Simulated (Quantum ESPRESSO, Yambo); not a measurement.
# Excitons of PdS2 (1T monolayer): kernels and approximations, part 4 of 4

Aim: follow the lowest exciton of PdS2 (1T monolayer) as the mesh is refined.

Quantum ESPRESSO 7.5 and Yambo 5.3.0; PBE and many-body steps on it, plane waves. Known limits of the many-body steps: not at the basis limit; no spin polarisation; d states lean on the start; no spin-orbit coupling; bindings not settled in the k mesh.

So far. Step 18 (k mesh (12×12×1)): The lowest state lies at 1.884 eV, 0.635 eV under the direct gap. Step 19 (Empty states on the mesh, 15×15×1 mesh, 43 bands): On this mesh the gap is 1.281 eV.

In doubt: a PseudoDojo file used here is known to give poor structures and forces, which bears on pressures, cells, forces and phonons.

## Step 21: k mesh (15×15×1)

This step: Bethe-Salpeter equation on PBE with a scissors shift, plane waves, norm-conserving pseudopotentials.

bse12.in reads:

```
optics
bss
bse
em1s
dipoles
rim_cut
rim_w
RandQpts= 3000000
RandGvec= 100 RL
CUTGeo= "slab z"
RandGvecW= 9 RL
Chimod= "HARTREE"
BSKmod= "SEX"
BSEmod= "resonant"
BSSmod= "d"
BSENGexx= 30 Ry
BSENGBlk= 4 Ry
% BSEQptR
 1 | 1 |
%
% BSEBands
 12 | 17 |
%
% BEnRange
 0 | 5 | eV
%
% BDmRange
 0.1 | 0.1 | eV
%
BEnSteps= 101
% BLongDir
 1 | 0 | 0 |
%
% BndsRnXs
 1 | 43 |
%
NGsBlkXs= 4 Ry
% LongDrXs
 1 | 1 | 0 |
%
% KfnQP_E
 1.084 | 1.0 | 1.0 |
%
WRbsWF
```

On the command line:

```console
OMP_NUM_THREADS=1 mpirun -n 4 yambo -F bse12.in -J bse12 -C bse12 > bse12.log
```

What it wrote:

```text
 Yambo, version 5.3.0

 [02] CORE Variables Setup
 =========================

  [... cell, symmetries and grids as in the set-up ...]

  [02.05] Energies & Occupations
  ==============================

  [X] === General ===
  [X] Electronic Temperature                        :  0.000000  0.000000 [eV K]
  [X] Bosonic    Temperature                        :  0.000000  0.000000 [eV K]
  [X] Finite Temperature mode                       : no
  [X] El. density                                   :  0.18323E+24 [cm-3]
[...]
< -Wc [G = 5,G`=0] >-0.142673E-5  0.00000 * < -Wc [G = 6,G`=0] > 0.358106E-4  0.00000
     < -Wc [G = 7,G`=0] > 0.358123E-4  0.00000 * < -Wc [G = 8,G`=0] >-0.336555E-5  0.00000
     < -Wc [G = 9,G`=0] >-0.336555E-5  0.00000

    [09.01.05.04] Screened interaction header I/O
    =============================================

    [09.01.05.05] Main kernel loop
    ==============================

    [09.01.05.06] Wave-Function Phases
    ==================================

    [BSE] WF phases found       :  91.35802 [o/o]

   [09.01.06] BSE solver(s) @q1
   ============================

   [09.01.07] Diago Solver @q1
   ===========================

 [12] Game Over & Game summary
```

Numbers from this step:

```yaml
transitions_in_the_window: 1800
direct_gap_of_the_transition_levels: 2.489 eV
lowest_state: 1.896 eV
first_strong_exciton_over_a_fiftieth_of_the_strongest_listed: 1.896 eV
binding_of_the_lowest_state_below_the_direct_gap: 0.5927 eV
```

The lowest state lies at 1.896 eV, 0.593 eV under the direct gap.

Sheet polarisability (bohr); field along x; broadening 0.1 eV; transition window only. Limits: finite bands, cutoff and mesh; no spin polarisation; d states lean on the start; no spin-orbit coupling; exciton not shown settled in the k mesh. Table of Im polarisability of the sheet by photon energy; read off at these points:

```tsv
photon energy (eV)	BSE	no electron-hole interaction
0.00	0.289	0.157
0.20	0.350	0.180
0.40	0.433	0.209
0.60	0.551	0.245
0.80	0.728	0.293
1.00	1.01	0.357
1.20	1.52	0.445
1.40	2.60	0.574
1.60	5.68	0.775
1.80	22.3	1.12
1.95	44.7	1.57
2.00	43.6	1.80
2.20	39.7	3.60
2.40	22.5	12.4
2.60	14.6	25.5
2.80	18.7	33.5
2.90	16.3	33.7
3.00	13.0	28.8
3.20	10.5	16.6
3.40	9.63	22.5
3.60	8.77	19.7
3.80	7.60	14.4
4.00	5.58	11.7
4.20	3.86	10.7
4.40	2.76	11.3
4.60	1.89	8.31
4.80	1.08	5.47
5.00	0.563	4.32
```

The window of bands is narrower than in the first exciton run, so this row is not like for like with it.

## Step 22: The runs together

```tsv
run	mesh	transitions	broadening (eV)	direct gap (eV)	lowest state (eV)	binding (eV)	tallest peak (eV)	height
excitons	6×6×1	504	0.1	2.686	1.856	0.830	1.90	72.3
levels from G0W0	6×6×1	432	0.1	2.686	1.856	0.829	1.95	67.5
triplet (no exchange term)	6×6×1	432	0.1	2.686	1.760	0.926	-	-
beyond Tamm-Dancoff	6×6×1	432	0.1	2.686	1.856	0.829	1.90	64.4
finite momentum (q 2)	6×6×1	288	0.1	-	1.787	-	4.80	0.268
finite momentum (q 3)	6×6×1	288	0.1	-	1.829	-	4.90	0.379
RPA with local fields (no direct term)	6×6×1	504	0.1	2.686	-	-	2.80	44.7
k mesh (9×9×1)	9×9×1	972	0.1	2.442	1.785	0.657	2.00	42.9
k mesh (12×12×1)	12×12×1	1152	0.1	2.518	1.884	0.635	2.10	50.3
k mesh (15×15×1)	15×15×1	1800	0.1	2.489	1.896	0.593	1.95	44.7
```

## Step 23: Results

- excitons: lowest state 1.856 eV (not settled in the k mesh)
- levels from G0W0: lowest state 1.856 eV (not settled in the k mesh)
- triplet (no exchange term): lowest state 1.760 eV (not settled in the k mesh)
- beyond Tamm-Dancoff: lowest state 1.856 eV (not settled in the k mesh)
- finite momentum (q 2): lowest state 1.787 eV (not settled in the k mesh)
- finite momentum (q 3): lowest state 1.829 eV (not settled in the k mesh)
- RPA with local fields (no direct term): tallest peak 2.8 eV
- k mesh (9×9×1): lowest state 1.785 eV (not settled in the k mesh)
- k mesh (12×12×1): lowest state 1.884 eV (not settled in the k mesh)
- k mesh (15×15×1): lowest state 1.896 eV (not settled in the k mesh)

In words: On the 6×6×1 mesh the lowest exciton lies at 1.856 eV, 0.830 eV below the direct gap. That state is dark or weak; the first strong one lies at 1.881 eV. Bindings below are those of the lowest state. The binding falls with the mesh: 0.63 eV on 12×12×1 and 0.59 eV on 15×15×1. A line in one over the number of k points through the two densest ends at 0.52 eV, a rough limit. Levels from G0W0, against «excitons (6×6×1)»: the lowest state stays within 0.01 eV (keys changed: BSEBands, KfnQP_E, BEnRange, BEnSteps and the band window). Triplet (no exchange term), against «excitons (6×6×1)»: the lowest state moves by −0.096 eV (keys changed: BSEBands, BSENGexx, BEnRange, BEnSteps and the band window). Triplets are dark. Beyond Tamm-Dancoff, against «excitons (6×6×1)»: the lowest state stays within 0.01 eV (keys changed: BSEBands, BSEmod, BEnRange, BEnSteps and the band window). Finite momentum (q 2), against «excitons (6×6×1)»: the lowest state moves by −0.069 eV (keys changed: BSEBands, BSEQptR, BEnRange, BEnSteps and the band window). Finite momentum (q 3), against «excitons (6×6×1)»: the lowest state moves by −0.027 eV (keys changed: BSEBands, BSEQptR, BEnRange, BEnSteps and the band window). RPA with local fields (no direct term), against «excitons (6×6×1)»: the tallest peak goes from 1.90 eV to 2.80 eV (keys changed: BSKmod, BSSmod and BSHayTrs). k mesh (9×9×1), against «excitons (6×6×1)»: the lowest state moves by −0.072 eV (keys changed: BndsRnXs, NGsBlkXs, BSEBands, BSENGBlk, BEnRange, BEnSteps, the mesh and the band window). k mesh (12×12×1), against «k mesh (9×9×1)»: the lowest state moves by +0.099 eV (keys changed: BSEBands, the mesh and the band window). k mesh (15×15×1), against «k mesh (12×12×1)»: the lowest state moves by +0.013 eV (keys changed: BEnRange, BEnSteps and the mesh). A rigid shift treats all transitions alike. In the G0W0 table the openings from the upper filled bands to the empty bands at the same k run from +0.68 to +1.34 eV (median +1.00), where the shift is +1.08 eV, so peaks stand off by such differences. Lines within a few meV of each other can be one level split by numerical noise, or distinct levels. Screening is static and electronic alone, and only transitions inside the band window count. The runs have no spin polarisation. For a closed low-spin shell that is the natural state; where a d or f shell is open it is a constraint, and the gap is then not the crystal's own. With d states at the gap, one-shot GW leans hard on its start. The many-body steps are scalar-relativistic: spin-orbit coupling is not in them.

[Paths, hosts, dates, memory and timing lines, banners, echoed tables and standing remarks are left out of the program output.]

[Logs are printed without paths, hosts, clocks, repeated set-up lines and the standing remarks that a program may print on its own settings, such as how far it seeks lower states.]

[Runs of the session that timed out or met a known fault of the program may be left out.]

[Hosts, paths, dates, database ids (printed as entryN), source tags and the programs' standing remarks are cut or masked in the printed files.]
